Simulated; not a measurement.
**Gaps and decay in BeTe/ZnS stacks**

How do the layer thicknesses change the gap of BeTe/ZnS? The crystals are BeTe zinc blende(001) and ZnS zinc blende(001), on a common net of side 4.002 Å (+0.0 % and +3.9 % against typed lattice constants near PBE's). Layer spacings come from each crystal relaxed along the normal on that net, and the joins take bond lengths estimated from both crystals. The stacks are then relaxed. The first steps treat the bulk crystals alone.

Main program and level: unnamed code; PBE DFT, plane waves, PAW files, in the first sound run; inputs show where later runs differ.

### Step 1. Set-up

It takes space group F-43m (No. 216, cubic). The conventional cell has a = 5.660 Å, b = 5.660 Å, c = 5.660 Å, α = 90.00°, β = 90.00°, γ = 90.00°. Nearest to Be lie 4 Te at 2.45 Å. Nearest to Te lie 4 Be at 2.45 Å. Farther neighbours and most contacts between anions are not listed.

Structure file:

```cif
data_structure
_symmetry_space_group_name_H-M 'P 1'
_symmetry_Int_Tables_number 1
_cell_length_a 4.0020
_cell_length_b 4.0020
_cell_length_c 5.6602
_cell_angle_alpha 90.000
_cell_angle_beta 90.000
_cell_angle_gamma 90.000
_cell_volume 90.65
loop_
_atom_site_label
_atom_site_type_symbol
_atom_site_fract_x
_atom_site_fract_y
_atom_site_fract_z
_atom_site_occupancy
Be1 Be 0.00000 0.00000 0.00000 1
Te2 Te 0.50000 0.00000 0.25000 1
Be3 Be 0.50000 0.50000 0.50000 1
Te4 Te 0.00000 0.50000 0.75000 1
```

### Step 2. Relaxing along the normal, strain -0.0001, crystal BeTe zinc blende(001)

The crystal is held to the common net and relaxed along the normal.

input.yaml

```yaml
crystal:
  lattice:
    - [4.002, 0.0, 0.0]
    - [0.0, 4.002, 0.0]
    - [0.0, 0.0, 5.6602221264]
  atoms:
    - { symbol: Be, position: [0.0, 0.0, 0.0] }
    - { symbol: Te, position: [0.5, 0.0, 0.25] }
    - { symbol: Be, position: [0.5, 0.5, 0.5] }
    - { symbol: Te, position: [0.0, 0.5, 0.75] }
kpoints:
  mp_grid: { grid: [6, 6, 4] }
scf:
  occupations: { method: fixed }
  max_iter: 120
hamiltonian:
  xc: pbe
output: {}
relax:
  f_tol: 0.01
  max_steps: 40
  cell: { fix: [a, b, angles] }
```

On the command line:

```bash
$ dft run input.yaml --threads 4 --pin off --max-ram 10240MiB --backend cpu --events-out ev --progress --plain --runs-dir out
```

Numbers of over 12 decimals in the logs are rounded to 6 here.

The log of the run:

```text
Engine: dft, aarch64-unknown-linux-gnu
Pseudopotentials: kind: paw
Pseudopotential: Be, paw, valence charge 2, recommended cutoff 420 eV (normal), Be.paw
Pseudopotential: Te, paw, valence charge 16, recommended cutoff 420 eV (normal), Te.paw
Functional definition: PBE
  parameter kappa = 0.804
  parameter beta = 0.066725
  exchange = pbe_x(kappa = kappa, mu = beta*pi^2/3)
  correlation = pbe_c(beta = beta)
Crystal: 4 atoms, lattice volume = 90.654 Å³
Basis set: ecut = 420 eV, 1787 PW (Γ), exchange–correlation on 54×54×80 points (8 copies of the dense FFT grid, shifted against one another)
Bands: 22, of which v1, the nominal top of the filled ones, is band 18 counted from 1 (17 counted from 0)
Symmetry: 16 space group operations
Space group: I-4m2 (ITA 119), of the structure as read, at distance tolerance 4.5e-5 Å
k-points: 30 of 144 (time reversal used)
Non-local potential: Be, projectors of the file, l = 0: 2, l = 1: 2, l = 2: 1
Non-local potential: Te, projectors of the file, l = 0: 2, l = 1: 2, l = 2: 2, l = 3: 2
PAW form: soft (Blöchl's): semilocal exchange-correlation on the pseudo side does not see the compensation charge
PAW one-centre angular grid: Be, 110 points (default); XC on 64 Gauss nodes
PAW one-centre angular grid: Te, 590 points (default); XC on 64 Gauss nodes
Initial density: superposition of atomic densities (neutral atoms: chi_scale 0, normalization atom), corrected by the library's trained network
Initial wavefunctions: pseudopotential atomic-orbital guess
Functional: x = pbe(κ = 0.804, μ = 0.219515), c = pbe(β = 0.066725)
SCF iter   1: F=—  HF=-14146.887023 eV  |F-HF|=—  |Δ(HF+E_count)|=         —  Δρ=5.52e-4  dr2=3.70e-4  ethr=1.77e-3  ⟨swp⟩=5.6  Hψ=2893  notcnv=0  defer=52
preconditioner: auto → Resta (q_TF=auto, 2.339 Å⁻¹)  ε∞=4.1  [insulator: Δε(μ)=2.025 eV  Ē_g=8.916 eV  n_scr=20 (ndim 8)  ℏωp=15.6 eV  f_vac=0.010  ε∞_Penn≈4.1]
SCF iter   2: F=—  HF=-14146.886411 eV  |F-HF|=—  |Δ(HF+E_count)|=   6.11e-4  Δρ=2.77e-4  dr2=5.90e-5  ethr=1.03e-6  ⟨swp⟩=2.8  Hψ=1605  notcnv=0  defer=60
SCF iter   3: F=—  HF=-14146.886395 eV  |F-HF|=—  |Δ(HF+E_count)|=   1.61e-5  Δρ=1.79e-4  dr2=2.04e-5  ethr=1.64e-7  ⟨swp⟩=2.9  Hψ=1210  notcnv=0  defer=55
SCF iter   4: F=—  HF=-14146.886435 eV  |F-HF|=—  |Δ(HF+E_count)|=   3.94e-5  Δρ=4.44e-5  dr2=3.38e-6  ethr=5.66e-8  ⟨swp⟩=2.0  Hψ=1200  notcnv=0  defer=60
SCF iter   5: F=—  HF=-14146.886434 eV  |F-HF|=—  |Δ(HF+E_count)|=   1.89e-7  Δρ=2.39e-5  dr2=9.60e-7  ethr=9.38e-9  ⟨swp⟩=2.3  Hψ=848  notcnv=0  defer=60
SCF iter   6: F=-14146.886434 eV  HF=-14146.886434 eV  |F-HF|=5.91e-8  |Δ(HF+E_count)|=   1.91e-7  Δρ=7.06e-6  dr2=8.00e-8  ethr=2.78e-10  ⟨swp⟩=3.4  Hψ=2760  notcnv=0
SCF 1 converged in 6 iterations: F = -14146.886434 eV  dr2 = 8.00e-8
  greatest PAW one-centre occupation: 0.998 electrons in one spin orbital (limit 2), on the Te atom at site 3 (counted from 0), in its partial waves of l = 2
relax step   1: F+E_penalty+E_count = -14146.88643423 eV  Δ(F+E_penalty+E_count) = +0.000e0 eV  max|allowed force component| = 3.188e-17 eV/Å  Δτ_max = 0.0000 Å  P = +0.133 GPa  Ω = 90.654 Å³  fix = [a, b, alpha, beta, gamma]  reactions: a +0.160, b +0.160 GPa  (6 SCF iters, dr2 threshold 1.00e-7 eV, accepted)
Crystal: 4 atoms, lattice volume = 90.761 Å³
Initial density: handed on by an earlier stage of this run
Initial wavefunctions: those handed on with the density
iter 1 solved again at ethr=3.88e-8 eV; its pass at ethr=3.10e-3 eV (dr2=1.40e-5 eV) is discarded
SCF iter   1: F=—  HF=-14146.886467 eV  |F-HF|=—  |Δ(HF+E_count)|=         —  Δρ=9.04e-5  dr2=1.36e-5  ethr=3.88e-8  ⟨swp⟩=2.0  Hψ=3065  notcnv=0  defer=49
preconditioner: auto → Resta (q_TF=auto, 2.339 Å⁻¹)  ε∞=4.1  [insulator: Δε(μ)=2.021 eV  Ē_g=8.911 eV  n_scr=20 (ndim 8)  ℏωp=15.6 eV  f_vac=0.012  ε∞_Penn≈4.1]
SCF iter   2: F=—  HF=-14146.886433 eV  |F-HF|=—  |Δ(HF+E_count)|=   3.40e-5  Δρ=4.47e-5  dr2=3.33e-6  ethr=3.79e-8  ⟨swp⟩=2.0  Hψ=781  notcnv=0  defer=49
SCF iter   3: F=—  HF=-14146.886432 eV  |F-HF|=—  |Δ(HF+E_count)|=   6.98e-7  Δρ=1.02e-5  dr2=1.61e-7  ethr=9.24e-9  ⟨swp⟩=2.0  Hψ=827  notcnv=0  defer=50
SCF iter   4: F=-14146.886432 eV  HF=-14146.886432 eV  |F-HF|=7.93e-9  |Δ(HF+E_count)|=   3.71e-8  Δρ=3.18e-6  dr2=1.51e-8  ethr=4.27e-11  ⟨swp⟩=3.2  Hψ=2767  notcnv=0
SCF 2 converged in 4 iterations: F = -14146.886432 eV  dr2 = 1.51e-8
relax step   2: F+E_penalty+E_count = -14146.88643203 eV  Δ(F+E_penalty+E_count) = +2.200e-6 eV  max|allowed force component| = 4.380e-17 eV/Å  Δτ_max = 0.0000 Å  P = +0.065 GPa  Ω = 90.761 Å³  energy of the carried Pulay correction = -1.602e-5 eV  fix = [a, b, alpha, beta, gamma]  reactions: a +0.116, b +0.116 GPa  (4 SCF iters, dr2 threshold 1.54e-8 eV, accepted)
Initial wavefunctions: pseudopotential atomic-orbital guess (no wavefunctions were taken with the density)
iter 1 solved again at ethr=5.98e-7 eV; its pass at ethr=3.10e-3 eV (dr2=2.15e-4 eV) is discarded
SCF iter   1: F=—  HF=-14146.886482 eV  |F-HF|=—  |Δ(HF+E_count)|=         —  Δρ=3.45e-6  dr2=1.48e-8  ethr=5.98e-7  ⟨swp⟩=2.8  Hψ=4505  notcnv=0  defer=58
eigensolver tolerance schedule: the retry pair's looser diagonalisation over-reported the residual by 14569.73 of it (diagonalisation noise at an unbounded share of the residual, at the tolerance the schedule requests for it); recorded, not acted on — ethr = c·dr2/N_el stays at c = 1.0e-1
preconditioner: auto → Resta (q_TF=auto, 2.339 Å⁻¹)  ε∞=4.1  [insulator: Δε(μ)=2.021 eV  Ē_g=8.910 eV  n_scr=20 (ndim 8)  ℏωp=15.6 eV  f_vac=0.012  ε∞_Penn≈4.1]
SCF iter   2: F=—  HF=-14146.886447 eV  |F-HF|=—  |Δ(HF+E_count)|=   3.46e-5  Δρ=2.19e-6  dr2=6.06e-9  ethr=4.10e-11  ⟨swp⟩=3.2  Hψ=1442  notcnv=0  defer=52
SCF iter   3: F=—  HF=-14146.886447 eV  |F-HF|=—  |Δ(HF+E_count)|=   6.61e-9  Δρ=8.78e-7  dr2=1.19e-9  ethr=1.68e-11  ⟨swp⟩=2.0  Hψ=858  notcnv=0  defer=52
SCF iter   4: F=-14146.886447 eV  HF=-14146.886447 eV  |F-HF|=3.64e-11  |Δ(HF+E_count)|=   1.94e-9  Δρ=1.40e-7  dr2=1.52e-11  ethr=1.00e-12  ⟨swp⟩=3.9  Hψ=2818  notcnv=0
SCF 3 converged in 4 iterations: F = -14146.886447 eV  dr2 = 1.52e-11
relax step   3: F+E_penalty+E_count = -14146.88644717 eV  Δ(F+E_penalty+E_count) = -1.513e-5 eV  max|allowed force component| = 2.342e-17 eV/Å  Δτ_max = 0.0000 Å  P = +0.065 GPa  Ω = 90.761 Å³  fix = [a, b, alpha, beta, gamma]  reactions: a +0.116, b +0.116 GPa  stress off target by 3.63e-2 GPa on what of the cell is left free  SCF on the basis re-selected at this cell (its energy is not comparable with the rows above)  (4 SCF iters)
basis re-selected at this cell: Δ(F+E_penalty+E_count) = -1.513e-5 eV, ΔP = +0.000 GPa vs the last step (what re-selecting the basis moved, of the pressure what is left beyond the Pulay correction that the steps carried, after the strain that the cell walked since its last selection, with what the two solves' SCF thresholds leave and, on support functions, any second-order correction that the steps lacked; it is no m [...]
SCF converged after 4 iterations
Free energy (F): -14146.886447 eV
Harris-Foulkes:  -14146.886447 eV  (|F-HF|=3.64e-11)
Internal energy: -14146.886447 eV  (E = F + TS)
E sigma→0 (E₀):  -14146.886447 eV
Fermi energy:    7.199403 eV
--- Per-component energies (eV) ---
  E_band       = -542.060888
  E_kinetic    = 398.872449
  E_local      = -2765.713702  (includes V_loc(G=0)·N_el)
  E_nonlocal   = -610.313424
  E_hartree    = 1724.332037
  E_xc         = -286.402614
  E_vxc        = -247.838229  (∫ρ·V_xc dr)
  E_paw        = -9445.512183  (= ΣΔE_a)
  E_vpaw       = -765.731709  (= ΣTr[D̂ρ^β])
  E_aug_tail   = -0.000372  (compensation charges beyond the density's cutoff)
  E_ewald      = -3162.148638
  E_smearing   = -0.000000  (= −TS)
  E_closure    = -0.000000  (closes the sum)
  Σ components = -14146.886447   (vs F -14146.886447, Δ=0.00e0)
--- Forces (eV/Å), atoms counted from 1 ---
  atom   1  Be     0.00000000     0.00000000    -0.00000000
  atom   2  Te     0.00000000     0.00000000    -0.00000000
  atom   3  Be     0.00000000     0.00000000    -0.00000000
  atom   4  Te     0.00000000     0.00000000    -0.00000000
  max |Σ_I F_I| component: 1.28e-16 eV/Å
--- Stress (GPa, compression-positive) ---
        0.115918       0.000000      -0.000000
        0.000000       0.115918       0.000000
       -0.000000       0.000000      -0.036269
  P = ⅓ Tr σ = 0.0652 GPa (0.652 kbar)
--- Relaxed structure (2 steps of the walk, 2 accepted, 1 SCFs on fresh bases) ---
  F+E_penalty+E_count = -14146.88644717 eV   max|allowed force component| = 2.342e-17 eV/Å   (the final SCF, on the basis selected at the relaxed cell)
  cell:  # Å, volume = 90.7609 Å³
    - [4.002, 0.0, 0]
    - [0.0, 4.002, 0.0]
    - [0, 0.0, 5.666887]
  atoms:
    - { symbol: Be, position: [0, 0, 0.0] }
    - { symbol: Te, position: [0.5, 0, 0.250000] }
    - { symbol: Be, position: [0.5, 0.5, 0.500000] }
    - { symbol: Te, position: [0, 0.5, 0.750000] }
```

It took 3.9 s on 4 threads of Arm Neoverse V1, shared host; peak memory 0.36 GiB; 15 s of CPU time.

The steps of the relaxation:

```csv
step,energy less that of the first step (eV),largest force component (eV/Å),pressure (GPa),volume (Å³)
1,0.0000,0.0000,0.13,90.65
2,0.0000,0.0000,0.07,90.76
3*,0.0000,0.0000,0.07,90.76
```

Relaxation steps marked * repeat the geometry before them on a plane-wave basis chosen anew for their cell, so energy and pressure can jump there.

The run keeps the 16 symmetry operations that it works with, so distortions that break them were not tested.

```csv
cell as run,before,after,change
a (Å),4.002,4.002,+0.0 %
b (Å),4.002,4.002,+0.0 %
c (Å),5.660,5.667,+0.1 %
volume (Å³/atom),22.66,22.69,+0.1 %
```

Final coordinates:

```cif
data_structure
_symmetry_space_group_name_H-M 'P 1'
_symmetry_Int_Tables_number 1
_cell_length_a 4.0020
_cell_length_b 4.0020
_cell_length_c 5.6669
_cell_angle_alpha 90.000
_cell_angle_beta 90.000
_cell_angle_gamma 90.000
_cell_volume 90.76
loop_
_atom_site_label
_atom_site_type_symbol
_atom_site_fract_x
_atom_site_fract_y
_atom_site_fract_z
_atom_site_occupancy
Be1 Be 0.00000 0.00000 0.00000 1
Te2 Te 0.50000 0.00000 0.25000 1
Be3 Be 0.50000 0.50000 0.50000 1
Te4 Te 0.00000 0.50000 0.75000 1
```

This step gave:

* free energy: -14146.8864 eV
* Fermi energy: 7.199 eV
* pressure: 0.06519 GPa

The cell grew by 0.1 % in volume.

### Step 3. Band edges, strain -0.0001, crystal BeTe zinc blende(001)

The band edges of this cell are searched, off the mesh as well.

input.yaml: that of step 2 with these lines changed.

```diff
@@ -4,3 +4,3 @@
     - [0.0, 4.002, 0.0]
-    - [0.0, 0.0, 5.6602221264]
+    - [0.0, 0.0, 5.6668865516]
   atoms:
@@ -12,2 +12,3 @@
   mp_grid: { grid: [6, 6, 4] }
+  band_path: { path: [VBM, CBM], npoints: 24 }
 scf:
@@ -17,6 +18,7 @@
   xc: pbe
-output: {}
-relax:
-  f_tol: 0.01
-  max_steps: 40
-  cell: { fix: [a, b, angles] }
+output:
+  eigenvalues: true
+checkpoint:
+  write: BeTe.run
+  compress: false
+  write_wavefunctions: false
```

The log of the run:

```text
[...]
Crystal: 4 atoms, lattice volume = 90.761 Å³
Basis set: ecut = 420 eV, 1787 PW (Γ)
Bands: 22, of which v1, the nominal top of the filled ones, is band 18 counted from 1 (17 counted from 0)
Symmetry: 16 space group operations
[...]
k-points: 30 of 144 (time reversal used)
[...]
SCF iter   1: F=—  HF=-14146.887101 eV  |F-HF|=—  |Δ(HF+E_count)|=         —  Δρ=5.55e-4  dr2=3.77e-4  ethr=1.77e-3  ⟨swp⟩=5.6  Hψ=2893  notcnv=0  defer=51
[...]
SCF iter   6: F=-14146.886545 eV  HF=-14146.886545 eV  |F-HF|=5.06e-8  |Δ(HF+E_count)|=   1.96e-7  Δρ=6.69e-6  dr2=7.19e-8  ethr=2.78e-10  ⟨swp⟩=5.7  Hψ=2842  notcnv=0
SCF 1 converged in 6 iterations: F = -14146.886545 eV  dr2 = 7.19e-8
[...]
NSCF: frozen V_eff on 40 k-points
[...]
SCF converged after 6 iterations
Free energy (F): -14146.886545 eV
[...]
Internal energy: -14146.886545 eV  (E = F + TS)
E sigma→0 (E₀):  -14146.886545 eV
Fermi energy:    7.199406 eV
[...]
--- Band table (eV; the first three rows and the last of 30) ---
  k-point 0: bands = [... 14 lower, 4.6231, 7.1927, 7.1994, 7.1994, 9.2287, 9.9072, 10.8369, 10.8369]
  k-point 1: bands = [... 14 lower, 4.8674, 6.1025, 6.5623, 6.5623, 9.3864, 10.3737, 10.4629, 11.7718]
  k-point 2: bands = [... 14 lower, 5.5668, 5.5668, 5.5668, 5.5668, 9.8434, 9.8434, 11.6026, 11.6026]
  k-point 29: bands = [... 14 lower, 3.5946, 3.5946, 4.0749, 4.0749, 12.4851, 12.4851, 12.7261, 12.7261]
```

Elapsed: 7.9 s, on 4 threads; peak memory 0.34 GiB.

This step gave:

* free energy: -14146.8865 eV
* gap on the k-mesh: 2.021 eV
* gap on path: 2.021 eV, by band count; negative where bands overlap
* edge places on path: 0, 1.110 1/A along the path

The electronic bands at the labelled points (eV, zero at the Fermi level (highest filled level under fixed occupations); v1 is the highest filled band, c1 the lowest empty one):

| point | v4 | v3 | v2 | v1 | c1 | c2 | c3 | c4 |
| --- | --- | --- | --- | --- | --- | --- | --- | --- |
| VBM | -2.58 | -0.01 | 0.00 | 0.00 | 2.03 | 2.71 | 3.64 | 3.64 |
| halfway | -3.13 | -2.86 | -1.64 | -1.64 | 2.64 | 4.40 | 5.30 | 5.54 |
| CBM | -2.59 | -2.59 | -2.58 | -2.58 | 2.02 | 2.02 | 2.70 | 2.70 |

The searched edges give 2.02 eV, as on the mesh.

[end of part 1 of 5]

[Logs are printed without paths, hosts, clocks, repeated set-up lines and the standing remarks that a program may print on its own settings, such as how far it seeks lower states.]

[Hosts, paths, dates, database ids (printed as entryN), source tags and the programs' standing remarks are cut or masked in the printed files.]
